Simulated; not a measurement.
# NbC/BP/NbC: conductance against the thickness of the layer, part 2 of 3

Wanted: T(E), the conductance and its decay constant for NbC/BP/NbC. Both electrodes are NbC rock salt(111); the barrier is BP zinc blende(111) (whole bilayers). In the first transport cell, after relaxation, the nearest pair of electrode and barrier is Nb–P at 2.91 Å, at a slant, at the lower face and Nb–B at 2.62 Å, at a slant, at the upper one. All share a net of side 3.182 Å, which strains the lower electrode by +0.0 % and the barrier by -1.1 %, against typed lattice constants near PBE's. The first steps treat the bulk electrodes alone.

PBE DFT, plane waves, PAW files (the session's first sound run).

So far, transmission at the Fermi level (a spin, zone mean): step 4 (T(E) of the junction) 0.120; step 5 (34 atoms, atomic planes in the barrier 4, gap between the …) 0.264. Also channels of the lower lead: step 4 1.33.

### 6. Conductance, 36 atoms

System of this step: NbC/BP/NbC. The cell holds 36 atoms: 16 Nb, 14 C, 3 P and 3 B. Its edges and angles: a = 3.182 Å, b = 3.182 Å, c = 59.902 Å, α = 90.0°, β = 90.0°, γ = 120.0°. Regions: left electrode, 15 atoms (8 Nb and 7 C); barrier, 6 atoms (3 P and 3 B); right electrode, 15 atoms (8 Nb and 7 C). Vacuum lies along c.

Barrier layers are added or taken out in the middle, and the relaxed faces stay.

The input, input.yaml:

```yaml
crystal:
  lattice:
    - [3.182, 0.0, 0.0]
    - [-1.591, 2.7556928348, 0.0]
    - [0.0, 0.0, 59.9021979385]
  atoms:
    - { symbol: Nb, position: [0.33333333, 0.66666667, 0.1168571478] }
    - { symbol: C, position: [0.66666667, 0.33333333, 0.1384187235] }
    - { symbol: Nb, position: [0.0, 0.0, 0.1599802991] }
    - { symbol: C, position: [0.33333333, 0.66666667, 0.1815418747] }
    - { symbol: Nb, position: [0.66666667, 0.33333333, 0.2031034504] }
    - { symbol: C, position: [0.0, 0.0, 0.224665026] }
    - { symbol: Nb, position: [0.33333333, 0.66666667, 0.2462266016] }
    - { symbol: C, position: [0.66666667, 0.33333333, 0.2677881773] }
[... 24 atom lines left out ...]
    - { symbol: C, position: [0.33333333, 0.66666667, 0.8184581253] }
    - { symbol: Nb, position: [0.66666667, 0.33333333, 0.8400197009] }
    - { symbol: C, position: [0.0, 0.0, 0.8615812765] }
    - { symbol: Nb, position: [0.33333333, 0.66666667, 0.8831428522] }
kpoints:
  mp_grid: { grid: [12, 12, 1] }
scf:
  occupations: { method: fermi_dirac, width: 0.1 }
  max_iter: 150
hamiltonian:
  xc: pbe
output:
  transmission:
    kmesh: [30, 30]
    e_range: [-0.26, 0.27]
    de: 0.0375
    leads: [[6, 8], [28, 30]]
```

Launch:

```console
dft run input.yaml --threads 4 --pin off --max-ram 10240MiB --backend cpu --events-out ev --progress --plain --runs-dir out
```

It took 5.9 min on 4 threads of Arm Neoverse N1, shared host; peak memory 2.8 GiB.

Numbers from this step:

| Item | Value |
| --- | --- |
| free energy | -79099.7153 eV |
| Fermi energy | 12.88 eV |
| transmission at the Fermi level (a spin, zone mean) | 0.1591 |
| potential step in the lower lead | 29 meV |
| potential step in the upper lead | 38.4 meV |
| junction conductance | 1.26e14 S/m² |
| error estimates by source, in the log's order | 1.8, 1.6, 10, 46.1, 1 % |
| resistance-area product beyond the leads | 0.007068 Ω um² |

One spin. Table of transmission, zone mean by energy, zero at the Fermi level:

```tsv
energy (eV)	transmission, zone mean
-0.260	0.129
-0.223	0.122
-0.185	0.118
-0.147	0.128
-0.110	0.131
-0.072	0.123
-0.035	0.126
0.003	0.159
0.040	0.147
0.077	0.137
0.115	0.149
0.152	0.141
0.190	0.159
0.228	0.148
0.265	0.145
```

One spin. Open channels, zone mean against energy, zero at the Fermi level:

```tsv
energy (eV)	lower lead	upper lead
-0.260	1.13	1.13
-0.223	1.13	1.13
-0.185	1.12	1.12
-0.147	1.21	1.21
-0.110	1.25	1.25
-0.072	1.25	1.25
-0.035	1.26	1.26
0.003	1.27	1.27
0.040	1.25	1.26
0.077	1.27	1.27
0.115	1.27	1.27
0.152	1.27	1.27
0.190	1.29	1.29
0.228	1.37	1.35
0.265	1.39	1.39
```

Transmission over k1 and k2. At 0.0025 eV from the Fermi level.

Ten even steps from '_' (0.000) to '@' (0.791), each cell a mean:
```
________......______..__..______________..__::__::__::______
________..::____________..::..____________..--______--______
......::----..::..____..::..----::..........++==____++==....
......::----::__::..::....::..----::..____....__________....
..______::....__++::......----....__::____....______--__....
________....====::==::..__--++__====::..________::__++==..::
..________::::..==..::++::##--..==::......______::__::__....
....______::::....**----++**==::--++....::..________::______
__..::..::..::....::++++==%%%%==++**..::..::::::__::..______
____..::::..------++==**%%@@==++%%##++++::--++__..--..______
______..----..::....::--==@@____::@@----::::::__::==--..____
________::--..__++==--==++%%%%::::%%%%++========....--::____
________..::__..--::..==--******%%@@++****--....--..::..::..
..______....__..........__**----++##==----++....::....__....
....____::__..______..::..::==..--**====::::--..::::______..
......--==__::________....--++__====__--::--::==--..________
____....==__..__________::......==::......::==....__::______
......________..::..____....::::..--..::::..--__::::::......
......----____==--........::::----__::........::..==--::....
________==____..==____________..::::..____________--::..____
________::__..__......______________::____________....______
________::__::__..::__..______________..__::____::__..______
```
Columns: k1 (b1) from -0.5 to 0.467; rows upwards: k2 (b2) from -0.5 to 0.467.

G = 1.3e14 S/m² (1/G = 0.00796 Ω µm²), 0.53 times the step before of this kind. The largest error estimate is 46 %, from the leads' potential steps. In the worse lead the potential repeats within 38 meV, which the program flags as too much for a lead, so G carries that doubt.

### 7. Conductance on a fine mesh, atomic planes in the barrier 8, gap between the electrodes 12.84 Å

System of this step: NbC/BP/NbC. The cell holds 38 atoms: 16 Nb, 14 C, 4 P and 4 B. Its edges and angles: a = 3.182 Å, b = 3.182 Å, c = 62.547 Å, α = 90.0°, β = 90.0°, γ = 120.0°. Regions: left electrode, 15 atoms (8 Nb and 7 C); barrier, 8 atoms (4 P and 4 B); right electrode, 15 atoms (8 Nb and 7 C). Vacuum lies along c.

The input, input.yaml:

```yaml
crystal:
  lattice:
    - [3.182, 0.0, 0.0]
    - [-1.591, 2.7556928348, 0.0]
    - [0.0, 0.0, 62.5474425621]
  atoms:
    - { symbol: Nb, position: [0.33333333, 0.66666667, 0.1119150474] }
    - { symbol: C, position: [0.66666667, 0.33333333, 0.132564745] }
    - { symbol: Nb, position: [0.0, 0.0, 0.1532144425] }
    - { symbol: C, position: [0.33333333, 0.66666667, 0.1738641401] }
    - { symbol: Nb, position: [0.66666667, 0.33333333, 0.1945138376] }
    - { symbol: C, position: [0.0, 0.0, 0.2151635352] }
    - { symbol: Nb, position: [0.33333333, 0.66666667, 0.2358132327] }
    - { symbol: C, position: [0.66666667, 0.33333333, 0.2564629303] }
[... 26 atom lines left out ...]
    - { symbol: C, position: [0.66666667, 0.33333333, 0.8261358599] }
    - { symbol: Nb, position: [0.0, 0.0, 0.8467855575] }
    - { symbol: C, position: [0.33333333, 0.66666667, 0.867435255] }
    - { symbol: Nb, position: [0.66666667, 0.33333333, 0.8880849526] }
kpoints:
  mp_grid: { grid: [12, 12, 1] }
scf:
  occupations: { method: fermi_dirac, width: 0.1 }
  max_iter: 150
hamiltonian:
  xc: pbe
output:
  transmission:
    kmesh: [30, 30]
    e_range: [-0.26, 0.27]
    de: 0.0375
    leads: [[6, 8], [30, 32]]
```

It took 6.1 min on 4 threads; peak memory 3 GiB.

One spin. The transmission, zone mean by energy, zero at the Fermi level:

```tsv
energy (eV)	transmission, zone mean
-0.260	0.0628
-0.223	0.0565
-0.185	0.0498
-0.147	0.0533
-0.110	0.0603
-0.072	0.0547
-0.035	0.0586
0.003	0.0599
0.040	0.0692
0.077	0.0620
0.115	0.0642
0.152	0.0645
0.190	0.0553
0.228	0.0551
0.265	0.0536
```

G = 5.4e13 S/m² (1/G = 0.0184 Ω µm²), 0.43 times the step before of this kind. The largest error estimate is 50 %, from the leads' potential steps. In the worse lead the potential repeats within 38 meV, which the program flags as too much for a lead, so G carries that doubt.

### 8. Conductance on a fine mesh, atomic planes in the barrier 10, gap between the electrodes 15.48 Å

System of this step: NbC/BP/NbC. The cell holds 40 atoms: 16 Nb, 14 C, 5 P and 5 B. Its edges and angles: a = 3.182 Å, b = 3.182 Å, c = 65.193 Å, α = 90.0°, β = 90.0°, γ = 120.0°. Regions: left electrode, 15 atoms (8 Nb and 7 C); barrier, 10 atoms (5 P and 5 B); right electrode, 15 atoms (8 Nb and 7 C). Vacuum lies along c.

The input, input.yaml:

```yaml
crystal:
  lattice:
    - [3.182, 0.0, 0.0]
    - [-1.591, 2.7556928348, 0.0]
    - [0.0, 0.0, 65.1926871856]
  atoms:
    - { symbol: Nb, position: [0.33333333, 0.66666667, 0.1073740062] }
    - { symbol: C, position: [0.66666667, 0.33333333, 0.127185826] }
    - { symbol: Nb, position: [0.0, 0.0, 0.1469976459] }
    - { symbol: C, position: [0.33333333, 0.66666667, 0.1668094657] }
    - { symbol: Nb, position: [0.66666667, 0.33333333, 0.1866212855] }
    - { symbol: C, position: [0.0, 0.0, 0.2064331053] }
    - { symbol: Nb, position: [0.33333333, 0.66666667, 0.2262449251] }
    - { symbol: C, position: [0.66666667, 0.33333333, 0.2460567449] }
[... 28 atom lines left out ...]
    - { symbol: C, position: [0.0, 0.0, 0.8331905343] }
    - { symbol: Nb, position: [0.33333333, 0.66666667, 0.8530023541] }
    - { symbol: C, position: [0.66666667, 0.33333333, 0.872814174] }
    - { symbol: Nb, position: [0.0, 0.0, 0.8926259938] }
kpoints:
  mp_grid: { grid: [12, 12, 1] }
scf:
  occupations: { method: fermi_dirac, width: 0.1 }
  max_iter: 150
hamiltonian:
  xc: pbe
output:
  transmission:
    kmesh: [30, 30]
    e_range: [-0.26, 0.27]
    de: 0.0375
    leads: [[6, 8], [32, 34]]
```

Wall time 6.5 min (4 threads); peak memory 3.1 GiB.

One spin. Transmission, zone mean against energy, zero at the Fermi level:

```tsv
energy (eV)	transmission, zone mean
-0.260	0.0354
-0.223	0.0313
-0.185	0.0266
-0.147	0.0264
-0.110	0.0292
-0.072	0.0294
-0.035	0.0280
0.003	0.0262
0.040	0.0273
0.077	0.0229
0.115	0.0240
0.152	0.0252
0.190	0.0194
0.228	0.0202
0.265	0.0215
```

G = 2.4e13 S/m² (1/G = 0.0422 Ω µm²), 0.43 times the step before of this kind. The largest error estimate is 50 %, from the leads' potential steps. In the worse lead the potential repeats within 38 meV, which the program flags as too much for a lead, so G carries that doubt.

### 9. Conductance, atomic planes in the barrier 12, gap between the electrodes 18.13 Å

System of this step: NbC/BP/NbC. The cell holds 42 atoms: 16 Nb, 14 C, 6 P and 6 B. Its edges and angles: a = 3.182 Å, b = 3.182 Å, c = 67.838 Å, α = 90.0°, β = 90.0°, γ = 120.0°. Regions: left electrode, 15 atoms (8 Nb and 7 C); barrier, 12 atoms (6 P and 6 B); right electrode, 15 atoms (8 Nb and 7 C). Vacuum lies along c.

The input, input.yaml:

```yaml
crystal:
  lattice:
    - [3.182, 0.0, 0.0]
    - [-1.591, 2.7556928348, 0.0]
    - [0.0, 0.0, 67.8379318092]
  atoms:
    - { symbol: Nb, position: [0.33333333, 0.66666667, 0.1031871081] }
    - { symbol: C, position: [0.66666667, 0.33333333, 0.1222263939] }
    - { symbol: Nb, position: [0.0, 0.0, 0.1412656796] }
    - { symbol: C, position: [0.33333333, 0.66666667, 0.1603049654] }
    - { symbol: Nb, position: [0.66666667, 0.33333333, 0.1793442512] }
    - { symbol: C, position: [0.0, 0.0, 0.198383537] }
    - { symbol: Nb, position: [0.33333333, 0.66666667, 0.2174228228] }
    - { symbol: C, position: [0.66666667, 0.33333333, 0.2364621086] }
[... 30 atom lines left out ...]
    - { symbol: C, position: [0.33333333, 0.66666667, 0.8396950346] }
    - { symbol: Nb, position: [0.66666667, 0.33333333, 0.8587343204] }
    - { symbol: C, position: [0.0, 0.0, 0.8777736061] }
    - { symbol: Nb, position: [0.33333333, 0.66666667, 0.8968128919] }
kpoints:
  mp_grid: { grid: [12, 12, 1] }
scf:
  occupations: { method: fermi_dirac, width: 0.1 }
  max_iter: 150
hamiltonian:
  xc: pbe
output:
  transmission:
    kmesh: [30, 30]
    e_range: [-0.26, 0.27]
    de: 0.0375
    leads: [[6, 8], [34, 36]]
```

It took 7 min on 4 threads; peak memory 3.4 GiB; 26 min of CPU time.

G = 1.0e13 S/m² (1/G = 0.1000 Ω µm²), 0.42 times the step before of this kind. The largest error estimate is 59 %, from the leads' potential steps. In the worse lead the potential repeats within 38 meV, which the program flags as too much for a lead, so G carries that doubt.

### 10. Comparing the runs

Times are for 4 threads of Arm Neoverse N1, shared host. The runs compared:

```tsv
no.	gap between the electrodes (Å)	junction conductance (S/m²)	resistance-area product beyond the leads (Ω um²)	time	memory (GiB)
1	7.55	2.35e14	0.003358	5.6 min	2.6
2	10.19	1.26e14	0.007068	5.9 min	2.8
3	12.84	5.45e13	0.01747	6.1 min	3.0
4	15.48	2.37e13	0.04135	6.5 min	3.1
5	18.13	1.00e13	0.09907	7 min	3.4
```

The runs together. Table of transmission, zone mean by energy, zero at the Fermi level:

```tsv
energy (eV)	7.55	10.19	12.84	15.48	18.13
-0.260	0.264	0.129	0.0628	0.0354	0.0216
-0.223	0.256	0.122	0.0565	0.0313	0.0185
-0.185	0.258	0.118	0.0498	0.0266	0.0159
-0.147	0.255	0.128	0.0533	0.0264	0.0140
-0.110	0.275	0.131	0.0603	0.0292	0.0147
-0.072	0.272	0.123	0.0547	0.0294	0.0160
-0.035	0.265	0.126	0.0586	0.0280	0.0118
0.003	0.264	0.159	0.0599	0.0262	0.0111
0.040	0.264	0.147	0.0692	0.0273	0.00988
0.077	0.276	0.137	0.0620	0.0229	0.00784
0.115	0.275	0.149	0.0642	0.0240	0.00862
0.152	0.268	0.141	0.0645	0.0252	0.00786
0.190	0.266	0.159	0.0553	0.0194	0.00646
0.228	0.256	0.148	0.0551	0.0202	0.00678
0.265	0.259	0.145	0.0536	0.0215	0.00752
```

### 11. Decay with thickness

This step: Fit of the logarithm of the conductance against the barrier's thickness, from PBE DFT, plane waves, PAW files.

No new run: the logarithm is fitted against the thickness.

This step gave:

```
decay constant of the conductance : 0.3 Å⁻¹
r.m.s. misfit of ln G             : 0.06
```

From the end points alone, β = ln(2.35e+14 / 1e+13) / 10.58 Å = 3.16 / 10.58 Å = 0.30 Å⁻¹. One end point carries an error estimate of 59 %; a factor of 1.6 on it would move β by 0.04 Å⁻¹.

(Part 2 of 3 ends here.)

[Logs are printed without paths, hosts, clocks, repeated set-up lines and the standing remarks that a program may print on its own settings, such as how far it seeks lower states.]

[Hosts, paths, dates, database ids (printed as entryN), source tags and the programs' standing remarks are cut or masked in the printed files.]
